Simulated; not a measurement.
# Pulling apart: O2, between Co (111) faces with pyramids, part 2 of 2

Aim: conductance and force as the electrodes are drawn apart.

DFT PBE, plane waves, PAW; relaxation of a junction, electrodes held but for their tips (the session's first sound run).

So far, conductance of the junction (G₀): step 3 (the open system, displacement 0 Å) 0.556; step 5 (other starting moments, displacement 0.4 Å) 0.741.

### Step 6. Relaxation of the scattering region, displacement 0.8 Å (continued)

The steps of the relaxation:

| step | energy less that of the first step (eV) | largest force component (eV/Å) |
| --- | --- | --- |
| 1 | 0.0000 | 0.5091 |
| 2 | -0.0332 | 0.4788 |
| 3 | -0.0733 | 0.2168 |
| 4 | -0.0809 | 0.1274 |
| 5 | -0.0777 | 0.1114 |
| 6 | -0.0834 | 0.0648 |
| 7 | -0.0840 | 0.0048 |

Relaxation step 5 was tried and not accepted.

The atoms that moved most (Å):

| atom | dx | dy | dz | length |
| --- | --- | --- | --- | --- |
| Co28 | 0.015 | 0.009 | -0.109 | 0.110 |
| O32 | -0.019 | -0.011 | 0.057 | 0.061 |
| O33 | 0.011 | 0.007 | -0.052 | 0.054 |
| Co31 | -0.007 | -0.003 | 0.037 | 0.038 |
| Co34 | 0.001 | 0.000 | -0.033 | 0.033 |
| Co35 | -0.015 | -0.009 | -0.022 | 0.028 |
| Co30 | 0.001 | -0.004 | 0.009 | 0.010 |
| Co37 | -0.002 | 0.004 | -0.009 | 0.010 |

The largest force component on a free atom ends at 0.005 eV/Å, under the limit of 0.05. The apex atoms end 5.05 Å apart, and their nearest bridge atoms lie at 1.90 Å (Co–O) and 1.90 Å (Co–O).

### Step 7. Side by side

Times are for 1 × NVIDIA GB200 with 16 threads of Arm Neoverse V2, shared host. Results by setting:

| no. | displacement (Å) | energy at zero smearing less the lowest (eV) | time | memory (GiB) |
| --- | --- | --- | --- | --- |
| 1 | 0 | 0 | 71 s | 2.3 |
| 2 | 0.4 | 0.6343 | 73 s | 2.4 |
| 3 | 0.8 | 1.367 | 76 s | 2.5 |

### Step 8. The open system, displacement 0.8 Å

This step: DFT PBE, plane waves, PAW; transmission of a junction between electrodes.

input.yaml reads:

```yaml
crystal:
  lattice:
    - [7.4670476093, 0.0, 0.0]
    - [3.7335238047, 6.4666529209, 0.0]
    - [0.0, 0.0, 23.9459383153]
  atoms:
    - { symbol: Co, position: [0.722222222, 0.722222222, 0.0], spin: 1.72 }
    - { symbol: Co, position: [0.722222222, 0.055555556, 0.0], spin: 1.72 }
    - { symbol: Co, position: [0.722222222, 0.388888889, 0.0], spin: 1.72 }
    - { symbol: Co, position: [0.055555556, 0.722222222, 0.0], spin: 1.72 }
    - { symbol: Co, position: [0.055555556, 0.055555556, 0.0], spin: 1.72 }
    - { symbol: Co, position: [0.055555556, 0.388888889, 0.0], spin: 1.72 }
    - { symbol: Co, position: [0.388888889, 0.722222222, 0.0], spin: 1.72 }
    - { symbol: Co, position: [0.388888889, 0.055555556, 0.0], spin: 1.72 }
[... 52 atom lines left out ...]
    - { symbol: Co, position: [0.944444444, 0.277777778, 0.915130787], spin: 1.72 }
    - { symbol: Co, position: [0.277777778, 0.611111111, 0.915130787], spin: 1.72 }
    - { symbol: Co, position: [0.277777778, 0.944444444, 0.915130787], spin: 1.72 }
    - { symbol: Co, position: [0.277777778, 0.277777778, 0.915130787], spin: 1.72 }
magnetization:
  spin_polarized: true
kpoints:
  mp_grid: { grid: [4, 4, 1] }
scf:
  occupations: { method: fermi_dirac, width: 0.1 }
hamiltonian:
  xc: pbe
output:
  transmission:
    leads: [[55, 0]]
    e_range: [-0.42, 0.42]
    de: 0.035
    kmesh: [4, 4]
  write_potential: true
  write_density: true
  volumetric_format: npy
```

Started as:

```console
$ dft run input.yaml --threads 16 --pin off --max-ram 61440MiB --backend cuda --events-out ev --progress --plain --runs-dir out
```

The job ended after 4 min (1 × NVIDIA GB200 with 16 threads of Arm Neoverse V2, shared host; peak memory 8.4 GiB; 37 min of CPU time).

Table of transmission by energy, zero at the Fermi level:

| energy (eV) | spin up | spin down |
| --- | --- | --- |
| -0.420 | 0.360 | 0.718 |
| -0.385 | 0.293 | 0.631 |
| -0.350 | 0.251 | 0.505 |
| -0.315 | 0.224 | 0.457 |
| -0.280 | 0.245 | 0.435 |
| -0.245 | 0.231 | 0.422 |
| -0.210 | 0.210 | 0.424 |
| -0.175 | 0.209 | 0.430 |
| -0.140 | 0.212 | 0.507 |
| -0.105 | 0.205 | 0.779 |
| -0.070 | 0.18 | 1.02 |
| -0.035 | 0.157 | 1.42 |
| 0.000 | 0.141 | 1.64 |
| 0.035 | 0.130 | 1.65 |
| 0.070 | 0.122 | 1.66 |
| 0.105 | 0.117 | 1.63 |
| 0.140 | 0.112 | 1.61 |
| 0.175 | 0.108 | 1.69 |
| 0.210 | 0.105 | 1.61 |
| 0.245 | 0.103 | 1.61 |
| 0.280 | 0.101 | 1.53 |
| 0.315 | 0.0988 | 1.54 |
| 0.350 | 0.0975 | 1.38 |
| 0.385 | 0.0968 | 1.20 |
| 0.420 | 0.0964 | 1.18 |

The conductance is 0.835 G₀. The conductance is 1.1 times that of the last run that gave one. The lead's Hamiltonian steps by 22.8 meV, which the program lets pass, though it counts in the error estimate. The largest term of the program's error estimate is 28 %, from band edges of the leads and from resonances.

### Step 9. The series together

Times are for 1 × NVIDIA GB200 with 16 threads of Arm Neoverse V2, shared host. The series side by side:

| no. | displacement (Å) | conductance at 300 K (G₀) | time | memory (GiB) |
| --- | --- | --- | --- | --- |
| 1 | 0 | 0.5564 | 3.5 min | 8.2 |
| 2 | 0.4 | 0.7411 | 3.9 min | 8.2 |
| 3 | 0.8 | 0.8350 | 4 min | 8.4 |

The runs together, line spin up. Table of transmission, spin up by energy, zero at the Fermi level:

| energy (eV) | 0 | 0.4 | 0.8 |
| --- | --- | --- | --- |
| -0.420 | 1.47 | 0.762 | 0.360 |
| -0.385 | 1.04 | 0.555 | 0.293 |
| -0.350 | 0.772 | 0.436 | 0.251 |
| -0.315 | 0.603 | 0.359 | 0.224 |
| -0.280 | 0.487 | 0.308 | 0.245 |
| -0.245 | 0.426 | 0.302 | 0.231 |
| -0.210 | 0.385 | 0.309 | 0.210 |
| -0.175 | 0.368 | 0.285 | 0.209 |
| -0.140 | 0.359 | 0.267 | 0.212 |
| -0.105 | 0.338 | 0.254 | 0.205 |
| -0.070 | 0.314 | 0.242 | 0.18 |
| -0.035 | 0.294 | 0.227 | 0.157 |
| 0.000 | 0.276 | 0.208 | 0.141 |
| 0.035 | 0.259 | 0.187 | 0.130 |
| 0.070 | 0.243 | 0.170 | 0.122 |
| 0.105 | 0.226 | 0.156 | 0.117 |
| 0.140 | 0.209 | 0.145 | 0.112 |
| 0.175 | 0.194 | 0.137 | 0.108 |
| 0.210 | 0.180 | 0.130 | 0.105 |
| 0.245 | 0.169 | 0.125 | 0.103 |
| 0.280 | 0.159 | 0.121 | 0.101 |
| 0.315 | 0.151 | 0.117 | 0.0988 |
| 0.350 | 0.144 | 0.114 | 0.0975 |
| 0.385 | 0.140 | 0.112 | 0.0968 |
| 0.420 | 0.136 | 0.111 | 0.0964 |

### Step 10. What came out

```json
{"conductance at 0 Å": "0.556 G₀", "conductance at 0.4 Å": "0.741 G₀", "conductance at 0.8 Å": "0.835 G₀", "largest mean force between two steps, from the relaxed energies": "2.93 nN"}
```

In words: Along the trace the conductance goes from 0.556 G₀ to 0.835 G₀. The mean force, from the relaxations' energies at zero smearing, peaks at 2.93 nN between 0.4 and 0.8 Å, and it has not fallen to half of that by the last step, so the contact still bears load. From the first step to the last, the distance that grows most is that between a tip atom and the electrode behind it, from 2.44 to 2.62 Å. Only 10 atoms are free. On the relaxations' thin mesh such forces are good to some tenths of a nN. Each step is relaxed from the one before without thermal motion; a real trace also samples thermal rearrangements. Transport is coherent and elastic here: the atoms are frozen, so scattering by vibrations plays no part. No search over magnetic orders was made; another may lie lower. One term of the program's error estimate for a conductance, of a junction or of the perfect wire, reaches 217 % in this session.

[Logs are printed without paths, hosts, clocks, repeated set-up lines and the standing remarks that a program may print on its own settings, such as how far it seeks lower states.]

[Hosts, paths, dates, database ids (printed as entryN), source tags and the programs' standing remarks are cut or masked in the printed files.]
